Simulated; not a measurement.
## Phonon-limited resistivity of AlCd in the L10 ordering

Wanted: the electron–phonon coupling λ, α²F(ω) and the phonon-limited resistivity of AlCd in the L10 ordering, on meshes from cheap to dear.

Calculated with an electronic-structure code; DFT PBE, scalar-relativistic, plane waves, PAW, in the first sound run; inputs show where later runs differ.

The structure was built from a prototype and need not be the compound's stable phase.

### 1. Set-up

It takes space group P4/mmm (No. 123, tetragonal). The conventional cell has a = 3.001 Å, b = 3.001 Å, c = 4.244 Å, α = 90.00°, β = 90.00°, γ = 90.00°. Al has 4 Al at 3.00 Å and 8 Cd at 3.00 Å nearest. Nearest to Cd lie 4 Cd at 3.00 Å and 8 Al at 3.00 Å. Farther neighbours are not listed.

### 2. Relaxing cell and atoms

The structure is brought to rest under this functional.

Contents of input.yaml:

```yaml
crystal:
  lattice:
    - [3.00092, 0.0, 0.0]
    - [0.0, 3.00092, 0.0]
    - [0.0, 0.0, 4.24398]
  atoms:
    - { symbol: Al, position: [0.0, 0.0, 0.0] }
    - { symbol: Cd, position: [0.5, 0.5, 0.5] }
kpoints:
  mp_grid: { grid: [10, 10, 8] }
hamiltonian:
  xc: pbe
scf:
  occupations: { method: gaussian, width: 0.1 }
output:
  forces: true
  stress: true
  eigenvalues: true
relax:
  adjacent_minimum: "off"
  f_tol: 0.005
  max_steps: 80
  cell: { stress_tol: 0.05 }
```

The run is started by

```bash
dft run input.yaml --threads 4 --pin off --max-ram 8192MiB --backend cpu --events-out ev --progress --plain --runs-dir out
```

Numbers of over 12 decimals in the logs are rounded to 6 here.

The log of the run:

```text
Engine: dft, aarch64-unknown-linux-gnu
Pseudopotentials: kind: paw
Pseudopotential: Al, paw, valence charge 3, recommended cutoff 420 eV (normal), Al.paw
Pseudopotential: Cd, paw, valence charge 20, recommended cutoff 420 eV (normal), Cd.paw
Functional definition: PBE
  parameter kappa = 0.804
  parameter beta = 0.066725
  exchange = pbe_x(kappa = kappa, mu = beta*pi^2/3)
  correlation = pbe_c(beta = beta)
Crystal: 2 atoms, lattice volume = 38.219 Å³
Basis set: ecut = 420 eV, 727 PW (Γ), exchange–correlation on 48×48×60 points (8 copies of the dense FFT grid, shifted against one another)
Bands: 16, of which v1, the nominal top of the filled ones, is band 12 counted from 1 (11 counted from 0)
Symmetry: 16 space group operations
Space group: P4/mmm (ITA 123), of the structure as read, at distance tolerance 3.4e-5 Å
k-points: 105 of 800
Non-local potential: Al, projectors of the file, l = 0: 2, l = 1: 2, l = 2: 1
Non-local potential: Cd, projectors of the file, l = 0: 3, l = 1: 2, l = 2: 2, l = 3: 1
PAW form: soft (Blöchl's): semilocal exchange-correlation on the pseudo side does not see the compensation charge
PAW one-centre angular grid: Al, 110 points (default); XC on 64 Gauss nodes
PAW one-centre angular grid: Cd, 590 points (default); XC on 64 Gauss nodes
Initial density: superposition of atomic densities (neutral atoms: chi_scale 0, normalization atom), corrected by the library's trained network
Initial wavefunctions: pseudopotential atomic-orbital guess
Functional: x = pbe(κ = 0.804, μ = 0.219515), c = pbe(β = 0.066725)
SCF iter   1: F=—  HF=-8791.616248 eV  |F-HF|=—  |Δ(HF+E_count)|=         —  Δρ=1.39e-3  dr2=7.84e-4  ethr=1.77e-3  ⟨swp⟩=4.9  Hψ=7544  notcnv=0
preconditioner: auto → none  [metal: Δε(μ)=0.028 eV  Ē_g=12.377 eV  σ=0.100 eV  W_gap=0.16  n_scr=6 (ndim 8)  ℏωp=23.3 eV  f_vac=0.000  D(μ)=0.78/eV (n_scr^D=2)  sad-step TF]
SCF iter   2: F=—  HF=-8791.616600 eV  |F-HF|=—  |Δ(HF+E_count)|=   3.52e-4  Δρ=8.44e-4  dr2=3.29e-4  ethr=3.41e-6  ⟨swp⟩=2.3  Hψ=2984  notcnv=0
SCF iter   3: F=—  HF=-8791.616590 eV  |F-HF|=—  |Δ(HF+E_count)|=   1.04e-5  Δρ=3.77e-4  dr2=4.47e-5  ethr=1.43e-6  ⟨swp⟩=2.0  Hψ=1931  notcnv=0
SCF iter   4: F=—  HF=-8791.616592 eV  |F-HF|=—  |Δ(HF+E_count)|=   2.30e-6  Δρ=8.81e-5  dr2=3.51e-6  ethr=1.94e-7  ⟨swp⟩=2.3  Hψ=2642  notcnv=0
SCF iter   5: F=—  HF=-8791.616591 eV  |F-HF|=—  |Δ(HF+E_count)|=   8.83e-7  Δρ=1.44e-5  dr2=1.04e-7  ethr=1.53e-8  ⟨swp⟩=2.0  Hψ=2390  notcnv=0
SCF iter   6: F=-8791.616591 eV  HF=-8791.616591 eV  |F-HF|=7.31e-10  |Δ(HF+E_count)|=   2.09e-8  Δρ=3.73e-6  dr2=4.12e-9  ethr=4.35e-10  ⟨swp⟩=5.8  Hψ=6234  notcnv=0
SCF 1 converged in 6 iterations: F = -8791.616591 eV  dr2 = 4.12e-9
  greatest PAW one-centre occupation: 1.000 electrons in one spin orbital (limit 2), on the Cd atom at site 1 (counted from 0), in its partial waves of l = 0
relax step   1: F+E_penalty+E_count = -8791.61659105 eV  Δ(F+E_penalty+E_count) = +0.000e0 eV  max|allowed force component| = 3.895e-28 eV/Å  Δτ_max = 0.0000 Å  P = +3.103 GPa  Ω = 38.219 Å³  (6 SCF iters, dr2 threshold 1.00e-7 eV, accepted)
Crystal: 2 atoms, lattice volume = 40.795 Å³
Basis set: ecut = 420 eV, 799 PW (Γ), exchange–correlation on 48×48×60 points (8 copies of the dense FFT grid, shifted against one another)
Initial density: handed on by an earlier stage of this run
Initial wavefunctions: those handed on with the density
iter 1 solved again at ethr=4.87e-5 eV; its pass at ethr=3.10e-3 eV (dr2=1.12e-2 eV) is discarded
SCF iter   1: F=—  HF=-8791.634772 eV  |F-HF|=—  |Δ(HF+E_count)|=         —  Δρ=3.99e-3  dr2=1.17e-2  ethr=4.87e-5  ⟨swp⟩=1.0  Hψ=10384  notcnv=0
preconditioner: auto → none  [metal: Δε(μ)=0.033 eV  Ē_g=12.087 eV  σ=0.100 eV  W_gap=0.19  n_scr=6 (ndim 8)  ℏωp=22.5 eV  f_vac=0.000  D(μ)=1.12/eV (n_scr^D=6)]
SCF iter   2: F=—  HF=-8791.631651 eV  |F-HF|=—  |Δ(HF+E_count)|=   3.12e-3  Δρ=2.34e-3  dr2=2.41e-3  ethr=4.87e-5  ⟨swp⟩=2.0  Hψ=2805  notcnv=0
SCF iter   3: F=—  HF=-8791.630873 eV  |F-HF|=—  |Δ(HF+E_count)|=   7.79e-4  Δρ=5.63e-4  dr2=1.19e-4  ethr=1.05e-5  ⟨swp⟩=2.4  Hψ=3086  notcnv=0
SCF iter   4: F=—  HF=-8791.630835 eV  |F-HF|=—  |Δ(HF+E_count)|=   3.78e-5  Δρ=8.98e-5  dr2=2.53e-6  ethr=5.18e-7  ⟨swp⟩=1.4  Hψ=1974  notcnv=0
SCF iter   5: F=-8791.630834 eV  HF=-8791.630834 eV  |F-HF|=1.50e-8  |Δ(HF+E_count)|=   9.09e-7  Δρ=1.82e-5  dr2=8.81e-8  ethr=8.70e-10  ⟨swp⟩=6.1  Hψ=7966  notcnv=0
SCF 2 converged in 5 iterations: F = -8791.630834 eV  dr2 = 8.81e-8
relax step   2: F+E_penalty+E_count = -8791.63083396 eV  Δ(F+E_penalty+E_count) = -1.424e-2 eV  max|allowed force component| = 6.329e-30 eV/Å  Δτ_max = 0.0000 Å  P = -0.952 GPa  Ω = 40.795 Å³  energy of the carried Pulay correction = -9.213e-4 eV  (5 SCF iters, dr2 threshold 2.00e-7 eV, accepted)
Crystal: 2 atoms, lattice volume = 40.164 Å³
Basis set: ecut = 420 eV, 783 PW (Γ), exchange–correlation on 48×48×60 points (8 copies of the dense FFT grid, shifted against one another)
iter 1 solved again at ethr=2.43e-6 eV; its pass at ethr=3.10e-3 eV (dr2=5.60e-4 eV) is discarded
SCF iter   1: F=—  HF=-8791.633405 eV  |F-HF|=—  |Δ(HF+E_count)|=         —  Δρ=9.22e-4  dr2=5.52e-4  ethr=2.43e-6  ⟨swp⟩=1.6  Hψ=10084  notcnv=0
preconditioner: auto → none  [metal: Δε(μ)=0.042 eV  Ē_g=12.052 eV  σ=0.100 eV  W_gap=0.23  n_scr=6 (ndim 8)  ℏωp=22.7 eV  f_vac=0.000  D(μ)=1.00/eV (n_scr^D=6)]
SCF iter   2: F=—  HF=-8791.633264 eV  |F-HF|=—  |Δ(HF+E_count)|=   1.41e-4  Δρ=5.28e-4  dr2=1.13e-4  ethr=2.40e-6  ⟨swp⟩=2.1  Hψ=2501  notcnv=0
SCF iter   3: F=—  HF=-8791.633244 eV  |F-HF|=—  |Δ(HF+E_count)|=   1.96e-5  Δρ=1.30e-4  dr2=6.13e-6  ethr=4.90e-7  ⟨swp⟩=2.0  Hψ=2439  notcnv=0
SCF iter   4: F=-8791.633241 eV  HF=-8791.633241 eV  |F-HF|=2.24e-8  |Δ(HF+E_count)|=   3.14e-6  Δρ=1.20e-5  dr2=4.09e-8  ethr=8.70e-10  ⟨swp⟩=3.4  Hψ=6507  notcnv=0
SCF 3 converged in 4 iterations: F = -8791.633241 eV  dr2 = 4.09e-8
relax step   3: F+E_penalty+E_count = -8791.63324074 eV  Δ(F+E_penalty+E_count) = -2.407e-3 eV  max|allowed force component| = 7.963e-30 eV/Å  Δτ_max = 0.0000 Å  P = -0.113 GPa  Ω = 40.164 Å³  energy of the carried Pulay correction = -7.007e-4 eV  (4 SCF iters, dr2 threshold 2.00e-7 eV, accepted)
[...]
relax step   4: F+E_penalty+E_count = -8791.63332411 eV  Δ(F+E_penalty+E_count) = -8.337e-5 eV  max|allowed force component| = 1.112e-29 eV/Å  Δτ_max = 0.0000 Å  P = +0.015 GPa  Ω = 40.078 Å³  energy of the carried Pulay correction = -6.701e-4 eV  (4 SCF iters, dr2 threshold 9.53e-8 eV, accepted)
[...]
relax step   5: F+E_penalty+E_count = -8791.63333778 eV  Δ(F+E_penalty+E_count) = -1.367e-5 eV  max|allowed force component| = 3.155e-30 eV/Å  Δτ_max = 0.0000 Å  P = +0.025 GPa  Ω = 40.076 Å³  energy of the carried Pulay correction = -6.692e-4 eV  (6 SCF iters, accepted)
Initial wavefunctions: pseudopotential atomic-orbital guess (no wavefunctions were taken with the density)
iter 1 solved again at ethr=6.29e-9 eV; its pass at ethr=3.10e-3 eV (dr2=1.45e-6 eV) is discarded
SCF iter   1: F=—  HF=-8791.634014 eV  |F-HF|=—  |Δ(HF+E_count)|=         —  Δρ=1.01e-4  dr2=7.06e-7  ethr=6.29e-9  ⟨swp⟩=3.5  Hψ=12219  notcnv=0
preconditioner: auto → none  [metal: Δε(μ)=0.011 eV  Ē_g=12.086 eV  σ=0.100 eV  W_gap=0.06  n_scr=6 (ndim 8)  ℏωp=22.7 eV  f_vac=0.000  D(μ)=1.00/eV (n_scr^D=6)]
SCF iter   2: F=—  HF=-8791.634017 eV  |F-HF|=—  |Δ(HF+E_count)|=   2.96e-6  Δρ=4.45e-5  dr2=2.10e-7  ethr=3.07e-9  ⟨swp⟩=2.0  Hψ=2748  notcnv=0
SCF iter   3: F=—  HF=-8791.634017 eV  |F-HF|=—  |Δ(HF+E_count)|=   1.59e-7  Δρ=1.88e-5  dr2=5.81e-8  ethr=9.11e-10  ⟨swp⟩=2.0  Hψ=2463  notcnv=0
SCF iter   4: F=—  HF=-8791.634017 eV  |F-HF|=—  |Δ(HF+E_count)|=   1.07e-8  Δρ=2.93e-6  dr2=1.19e-9  ethr=2.53e-10  ⟨swp⟩=2.2  Hψ=2619  notcnv=0
SCF iter   5: F=—  HF=-8791.634017 eV  |F-HF|=—  |Δ(HF+E_count)|=   1.29e-9  Δρ=1.05e-6  dr2=1.11e-10  ethr=5.17e-12  ⟨swp⟩=2.1  Hψ=2023  notcnv=0
SCF iter   6: F=-8791.634017 eV  HF=-8791.634017 eV  |F-HF|=0.00e0  |Δ(HF+E_count)|=  2.20e-10  Δρ=7.23e-8  dr2=9.79e-13  ethr=1.00e-12  ⟨swp⟩=5.0  Hψ=5984  notcnv=0
SCF 6 converged in 6 iterations: F = -8791.634017 eV  dr2 = 9.79e-13
relax step   6: F+E_penalty+E_count = -8791.63401676 eV  Δ(F+E_penalty+E_count) = -6.790e-4 eV  max|allowed force component| = 2.465e-32 eV/Å  Δτ_max = 0.0000 Å  P = +0.026 GPa  Ω = 40.076 Å³  stress off target by 4.16e-2 GPa  SCF on the basis re-selected at this cell (its energy is not comparable with the rows above)  (6 SCF iters)
basis re-selected at this cell: Δ(F+E_penalty+E_count) = -6.790e-4 eV, ΔP = +0.002 GPa vs the last step (what re-selecting the basis moved, of the pressure what is left beyond the Pulay correction that the steps carried, after the strain that the cell walked since its last selection, with what the two solves' SCF thresholds leave and, on support functions, any second-order correction that the steps lacked; it is no m [...]
SCF converged after 6 iterations
Free energy (F): -8791.634017 eV
Harris-Foulkes:  -8791.634017 eV  (|F-HF|=0.00e0)
Internal energy: -8791.629003 eV  (E = F + TS)
E sigma→0 (E₀):  -8791.631510 eV
Entropy (-TS):   -0.005013 eV (-2.507 meV/atom)
Fermi energy:    11.085823 eV
--- Per-component energies (eV) ---
  E_band       = -443.638224
  E_kinetic    = 525.720806
  E_local      = -3822.979878  (includes V_loc(G=0)·N_el)
  E_nonlocal   = 42.273879
  E_hartree    = 1801.390833
  E_xc         = -216.308411
  E_vxc        = -250.443940  (∫ρ·V_xc dr)
  E_paw        = -4548.760797  (= ΣΔE_a)
  E_vpaw       = -540.990771  (= ΣTr[D̂ρ^β])
  E_aug_tail   = 0.000011  (compensation charges beyond the density's cutoff)
  E_ewald      = -2572.965448
  E_smearing   = -0.005013  (= −TS)
  E_closure    = 0.000000  (closes the sum)
  Σ components = -8791.634017   (vs F -8791.634017, Δ=0.00e0)
--- Forces (eV/Å), atoms counted from 1 ---
  atom   1  Al    -0.00000000     0.00000000     0.00000000
  atom   2  Cd     0.00000000     0.00000000     0.00000000
  max |Σ_I F_I| component: 4.93e-32 eV/Å
--- Stress (GPa, compression-positive) ---
        0.041556      -0.000000       0.000000
       -0.000000       0.041556       0.000000
        0.000000       0.000000      -0.004469
  P = ⅓ Tr σ = 0.0262 GPa (0.262 kbar)
--- Band table (eV; the first three rows and the last of 105) ---
  k-point 0: bands = [... 8 lower, 2.4149, 2.6208, 9.3115, 11.2144, 16.5462, 16.5462, 17.9826, 20.1647]
  k-point 1: bands = [... 8 lower, 2.4105, 2.6210, 8.0798, 12.6583, 16.6944, 16.6944, 17.9644, 20.2056]
  k-point 2: bands = [... 8 lower, 2.4000, 2.6216, 6.4365, 14.9294, 17.1283, 17.1283, 17.9201, 20.3139]
  k-point 104: bands = [... 8 lower, 2.9743, 10.9023, 11.5201, 11.5201, 11.9130, 11.9130, 12.3661, 13.7122]
--- Relaxed structure (5 steps of the walk, 5 accepted, 1 SCFs on fresh bases) ---
  F+E_penalty+E_count = -8791.63401676 eV   max|allowed force component| = 2.465e-32 eV/Å   (the final SCF, on the basis selected at the relaxed cell)
  cell:  # Å, volume = 40.0765 Å³
    - [3.057553, 0, 0]
    - [0, 3.057553, 0]
    - [0, 0, 4.286884]
  atoms:
    - { symbol: Al, position: [0, 0, 0] }
    - { symbol: Cd, position: [0.5, 0.5, 0.500000] }
```

Wall time 4.5 s (4 threads of Arm Neoverse V2, shared host); peak memory 0.37 GiB.

Relaxation path:

```tsv
step	energy less that of the first step (eV)	largest force component (eV/Å)	pressure (GPa)	volume (Å³)
1	0.0000	0.0000	3.10	38.22
2	-0.0142	0.0000	-0.95	40.79
3	-0.0166	0.0000	-0.11	40.16
4	-0.0167	0.0000	0.02	40.08
5	-0.0167	0.0000	0.02	40.08
6*	-0.0174	0.0000	0.03	40.08
```

Relaxation steps marked * repeat the geometry before them on a plane-wave basis chosen anew for their cell, so energy and pressure can jump there.

Forces are held to the 16 operations that the run works with; a distortion that breaks them can't arise in this run.

```tsv
conventional cell, symmetrised	before	after	change
a (Å)	3.001	3.058	+1.9 %
b (Å)	3.001	3.058	+1.9 %
c (Å)	4.244	4.287	+1.0 %
volume (Å³/atom)	19.11	20.04	+4.9 %
```

Final coordinates:

```xyz
2
Lattice="3.0576 0.0000 0.0000 0.0000 3.0576 0.0000 0.0000 0.0000 4.2869" Properties=species:S:1:pos:R:3 pbc="T T T"
Al    0.0000    0.0000    0.0000
Cd    1.5288    1.5288    2.1434
```

Numbers from this step:

- pressure: 0.02621 GPa
- volume per atom: 20.04 Å³
- metallic on mesh: yes
- gap on the k-mesh: 0 eV

The largest force is now zero by symmetry and the largest stress component 0.042 GPa.

### 3. Relaxing tightly for phonons

No force is left; the cell is relaxed once more with another smearing and tight thresholds.

input.yaml, the sections that differ from step 2:

```yaml
crystal:
  lattice:
    - [3.0575530096, 0.0, 0.0]
    - [0.0, 3.0575530096, 0.0]
    - [0.0, 0.0, 4.286884107]
  atoms:
    - { symbol: Al, position: [0.0, 0.0, 0.0] }
    - { symbol: Cd, position: [0.5, 0.5, 0.5] }
scf:
  occupations: { method: methfessel_paxton, width: 0.2 }
relax:
  adjacent_minimum: "off"
  f_tol: 0.001
  max_steps: 60
  cell: { stress_tol: 0.01 }
# kpoints, hamiltonian, output: as in step 2
```

The log of the run:

```text
[the first part of the log is left out]
  E_hartree    = 1799.905591
  E_xc         = -216.291489
  E_vxc        = -250.419602  (∫ρ·V_xc dr)
  E_paw        = -4548.765498  (= ΣΔE_a)
  E_vpaw       = -541.002452  (= ΣTr[D̂ρ^β])
  E_aug_tail   = 0.000011  (compensation charges beyond the density's cutoff)
  E_ewald      = -2574.008142
  E_smearing   = -0.001217  (= −TS)
  E_closure    = 0.000000  (closes the sum)
  Σ components = -8791.631942   (vs F -8791.631942, Δ=0.00e0)
[...]
--- Stress (GPa, compression-positive) ---
       -0.000511       0.000000       0.000000
        0.000000      -0.000511       0.000000
        0.000000       0.000000      -0.002582
  P = ⅓ Tr σ = -0.0012 GPa (-0.012 kbar)
--- Band table (eV; the first three rows and the last of 105) ---
[...]
--- Relaxed structure (4 steps of the walk, 4 accepted, 1 SCFs on fresh bases) ---
[...]
cell:  # Å, volume = 40.1422 Å³
    - [3.064958, 0, 0.0]
    - [0, 3.064958, 0.0]
    - [0.0, 0.0, 4.273190]
  atoms:
    - { symbol: Al, position: [0, 0, 0.0] }
    - { symbol: Cd, position: [0.5, 0.5, 0.5] }
```

It took 4.2 s on 4 threads; peak memory 0.38 GiB.

The steps of the relaxation:

```tsv
step	energy less that of the first step (eV)	largest force component (eV/Å)	pressure (GPa)	volume (Å³)
1	0.0000	0.0000	0.05	40.08
2	0.0000	0.0000	0.00	40.12
3	0.0000	0.0000	-0.02	40.15
4	0.0000	0.0000	0.00	40.14
5	-0.0001	0.0000	0.00	40.14
```

The log counts 1 steps on a newly chosen plane-wave basis, not all of them marked here; energy and pressure can jump at such steps.

```tsv
conventional cell, symmetrised	before	after	change
a (Å)	3.058	3.065	+0.2 %
b (Å)	3.058	3.065	+0.2 %
c (Å)	4.287	4.273	-0.3 %
volume (Å³/atom)	20.04	20.07	+0.2 %
```

The relaxed structure:

```
Al Cd
1.0
     3.06496    0.00000    0.00000
     0.00000    3.06496    0.00000
     0.00000    0.00000    4.27319
Al Cd
1 1
Direct
  0.00000 0.00000 0.00000
  0.50000 0.50000 0.50000
```

This step gave:

| Property | Result |
| --- | --- |
| pressure | -0.001201 GPa |
| volume per atom | 20.07 Å³ |

The largest force is now zero by symmetry and the largest stress component 0.0026 GPa, small enough for phonons.

(Continued in part 2 of 5.)

[Logs are printed without paths, hosts, clocks, repeated set-up lines and the standing remarks that a program may print on its own settings, such as how far it seeks lower states.]

[Hosts, paths, dates, database ids (printed as entryN), source tags and the programs' standing remarks are cut or masked in the printed files.]
